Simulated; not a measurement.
```
! title: SrCuS2: relaxing a made-up structure
! method: DFT, PBEsol, plane-wave PAW, files of the set soft_1, scalar-relativistic, ferromagnetic start, cell and ions relaxed at zero pressure; PAW set soft_1
! program: unnamed code
! settings: cutoff 420 eV, 7×7×6 k-mesh, Fermi-Dirac occupations, smearing width 0.05 eV, collinear spin, PAW set soft 1, starting moments 0 0 0.6 0.6 0 0 0 0 μB
! cost: 1 run, 94 s in all on 4 threads of Arm Neoverse V2, shared host (the runs of this entry)
! notes: The program’s warnings: filled band counts differ across k points and seeded moment not kept.
! space group, relaxed: Cmcm
! conventional cell: a = 4.107, b = 19.141, c = 4.546 Å; α = 90.0°, β = 90.0°, γ = 90.0°
! volume per atom: 22.33 Å³ (guess 24.53)
! total moment: 0.00 μB in the cell of 8 atoms
CELL_PARAMETERS angstrom
2.05345 -9.57064 0.00000
2.05345 9.57064 0.00000
0.00000 0.00000 4.54578
ATOMIC_POSITIONS crystal
Sr 0.33483 0.66517 0.75000
Sr 0.66517 0.33483 0.25000
Cu 0.06463 0.93537 0.75000
Cu 0.93537 0.06463 0.25000
S 0.18082 0.81918 0.75000
S 0.81918 0.18082 0.25000
S 0.94941 0.05059 0.75000
S 0.05059 0.94941 0.25000
```

[Logs are printed without paths, hosts, clocks, repeated set-up lines and the standing remarks that a program may print on its own settings, such as how far it seeks lower states.]

[Hosts, paths, dates, database ids (printed as entryN), source tags and the programs' standing remarks are cut or masked in the printed files.]
